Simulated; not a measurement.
# Sn in place of Ge at several sites of Ge(110) slab, H on the bottom face, stepped (75 atoms): runs compared

At which site of Ge(110) slab, H on the bottom face, stepped (75 atoms) does Sn in place of Ge cost least, and what about the site decides it?

Computed with an electronic-structure code: Kohn-Sham DFT, r2SCAN, PAW (set soft_1), plane waves.

## (1) The cell as built

The cell holds 75 atoms: 45 Ge and 30 H. Cell: a = 20.004 Å, b = 16.974 Å, c = 13.250 Å, α = 90.0°, β = 90.0°, γ = 90.0°. It derives from Ge (diamond-structure). Diamond-structure Ge (a = 5.658 Å), (110) slab of 2 atomic planes, 5 x 3 surface cells, H on the broken bonds of the bottom face, 10 Å of vacuum; the top repeat layer removed from part of the cell (two steps); displaced by a Gaussian of 0.02 Å. Regions: slab, 45 atoms (45 Ge); hydrogen, 30 atoms (30 H). Vacuum lies along c.

Limits known from the start: The main run has no spin polarisation, so any moments at edges, vacancies or dangling bonds can't form in it. Sampling is at Γ alone, for a cell whose shortest periodic width is 17 Å. 60 of the 75 atoms are held fixed where they were built.

## (2) The reference run

The reference is a single point at the end of the relaxation.

Every defect cell starts from the geometry of this run and is relaxed in the fixed cell.

Its input, with most atom lines left out:

```yaml
crystal:
  lattice:
    - [20.00405, 0.0, 0.0]
    - [0.0, 16.974, 0.0]
    - [0.0, 0.0, 13.24964]
  atoms:
    - { symbol: Ge, position: [0.8989, 0.16697, 0.46977] }
    - { symbol: Ge, position: [0.99955, 0.08401, 0.4728] }
    - { symbol: Ge, position: [0.96608, 0.96101, 0.58123] }
    - { symbol: Ge, position: [0.10122, 0.16791, 0.47371] }
    - { symbol: Ge, position: [0.20073, 0.08437, 0.47342] }
    - { symbol: Ge, position: [0.19924, 0.01835, 0.64437] }
    - { symbol: Ge, position: [0.09348, 0.28215, 0.58666] }
    [... atom lines 8 to 75 left out ...]
kpoints:
  mp_grid: { grid: [1, 1, 1] }
hamiltonian:
  xc: r2scan
  pseudopotentials: { kind: paw, paw: { folder: soft_1 } }
scf:
  occupations: { method: gaussian, width: 0.05 }
output:
  forces: true
  populations: true
  dos:
    method: { smearing: { sigma: 0.08 } }
    de: 0.1
    projected:
      site_lists:
        Ge: [Ge]
        H: [H]
        slab: [0, 1, 2, 3, 4, 5, 6, 7, 8, 9, 10, 11, 12, 13, 14, 15, 16, 17, 18, 19, 20, 21, 22, 23, 24, 25, 26, 27, 28, 29, 30, 31, 32, 33, 34, 35, 36, 37, 38, 39, 40, 41, 42, 43, 44]
        hydrogen: [45, 46, 47, 48, 49, 50, 51, 52, 53, 54, 55, 56, 57, 58, 59, 60, 61, 62, 63, 64, 65, 66, 67, 68, 69, 70, 71, 72, 73, 74]
  eigenvalues: true
  write_density: true
  write_potential: true
  volumetric_format: npy
```

```
free energy per atom   : -2587.5179 eV/atom
r.m.s. force component : 0.4383 eV/Å
```

4 levels are partly filled by over 2 % (at Γ alone), and the list of levels jumps by 0.94 eV between +0.21 and +1.14 eV: the Fermi level sits among few, sparse states, as at a band edge, among defect levels or in a metal whose levels bunch into shells on a coarse mesh.

## (3) The runs

Each row is one run, on 16 threads of Arm Neoverse V2, shared host. The free energy is the program's total, comparable only between runs with the same functional, potentials and atoms.

| run | atoms | outcome | ionic steps, all passes | free energy (eV) | time | host memory (GiB) |
| --- | --- | --- | --- | --- | --- | --- |
| Single point at the start | 75 | converged | - | -194055.829 | 48 s | 12 |
| Relaxation | 75 | converged | 11 | -194063.845 | 5.7 min | 12 |
| Single point at the relaxed geometry | 75 | converged | - | -194063.845 | 56 s | 12 |
| Sn on a site of Ge, site Ge3 | 75 | converged | 4 | -195800.230 | 2.9 min | 12 |
| Sn on a site of Ge, site Ge31 | 75 | converged | 7 | -195800.026 | 4.6 min | 12 |
| Sn on a site of Ge, site Ge6 | 75 | converged | 7 | -195800.048 | 4.6 min | 12 |
| Sn on a site of Ge, site Ge21 | 75 | converged | 4 | -195800.247 | 3 min | 12 |
| Sn on a site of Ge, site Ge10 | 75 | converged | 5 | -195800.245 | 3.5 min | 12 |

In some runs the program notes that the exchange-correlation potential is rough where the density is thin.

The surroundings of site Ge21, the cheapest one, after relaxation, nearest first, numbered as they follow in the input and with coordinates relative to it.

| atom | x | y | z | distance (Å) | bonds | Fx | Fy | Fz (eV/Å) |
| --- | --- | --- | --- | --- | --- | --- | --- | --- |
| Sn21 | -0.23 | -0.04 | 0.15 | 0.28 | 3 | 0.00 | -0.03 | 0.00 |
| Ge18 | 2.49 | -0.27 | 0.05 | 2.50 | 3 | -0.03 | 0.01 | 0.00 |
| Ge20 | 0.73 | 2.06 | -1.50 | 2.65 | 4 | -0.63 | -1.21 | -0.20 |
| Ge8 | -1.30 | -2.17 | -1.51 | 2.95 | 4 | 0.81 | 0.44 | 0.57 |
| H57 | 0.69 | 1.15 | -2.77 | 3.08 | 1 | 0.09 | 0.36 | -0.12 |
| H50 | -1.30 | -1.28 | -2.77 | 3.32 | 1 | -0.15 | -0.06 | -0.35 |
| Ge15 | 2.68 | -2.17 | -1.51 | 3.77 | 4 | 0.39 | -0.40 | 0.84 |
| Ge9 | 0.72 | -3.58 | -1.52 | 3.96 | 4 | -0.55 | -0.82 | 0.09 |
| Ge19 | -1.31 | 3.45 | -1.55 | 4.00 | 3 | 1.01 | 0.27 | 0.60 |
| H54 | 2.71 | -1.34 | -2.75 | 4.08 | 1 | -0.10 | 0.32 | -0.97 |
| Ge45 | -3.33 | 2.04 | -1.52 | 4.19 | 3 | 0.20 | 0.26 | 0.60 |

The column of bonds counts only the pairs Ge-Ge within 2.83 Å, Ge-H within 1.89 Å, Ge-Sn within 3.33 Å; other neighbours, such as metal atoms beside each other in a compound, aren't counted, and periodic images can show an atom twice.

Atoms held fixed keep their forces.

## (4) The sites compared

All these cells hold the same atoms, so their energies can be compared with no chemical potential.

| site | neighbours | mean distance (Å) | atoms within 6 Å | energy over the best site (eV) | before relaxation (eV) | gain on relaxing (eV) |
| --- | --- | --- | --- | --- | --- | --- |
| Ge21 | Ge2 | 2.57 | 23 | 0.00 | 0.00 | 0.23 |
| Ge10 | Ge2 | 2.54 | 22 | 0.00 | 0.03 | 0.26 |
| Ge3 | Ge2 | 2.55 | 22 | 0.02 | 0.02 | 0.24 |
| Ge6 | Ge3 | 2.59 | 23 | 0.20 | 0.31 | 0.34 |
| Ge31 | Ge3 | 2.52 | 25 | 0.22 | 0.44 | 0.45 |

Neighbours are those of the relaxed host within 2.83 Å (Ge-Ge), 1.89 Å (Ge-H); other pairs aren't counted.

## (5) Outcome

The cheapest site is Ge21 (2 neighbours, Ge2); the dearest, Ge31 (3 neighbours, Ge3), costs 0.22 eV more. Ge10 and Ge3 lie within 0.02 eV of the cheapest, a tie at this tolerance. By coordination the energies over the best site are 0.00 to 0.02 eV with 2 neighbours and 0.20 to 0.22 eV with 3 neighbours. Relaxation gains 0.23 to 0.45 eV and leaves the best site the same.

**Limits.** Defects are neutral and interact with their images. Held atoms near a site can't respond, which biases energies and gains. Only 5 of the 45 Ge sites were tried; unless symmetry makes the others alike to these, a cheaper one may exist. 60 atoms were held in place, and force statistics include the forces on them.

The DFT runs together took 26 min of wall time.

[Logs are printed without paths, hosts, clocks, repeated set-up lines and the standing remarks that a program may print on its own settings, such as how far it seeks lower states.]

[Hosts, paths, dates, database ids (printed as entryN), source tags and the programs' standing remarks are cut or masked in the printed files.]
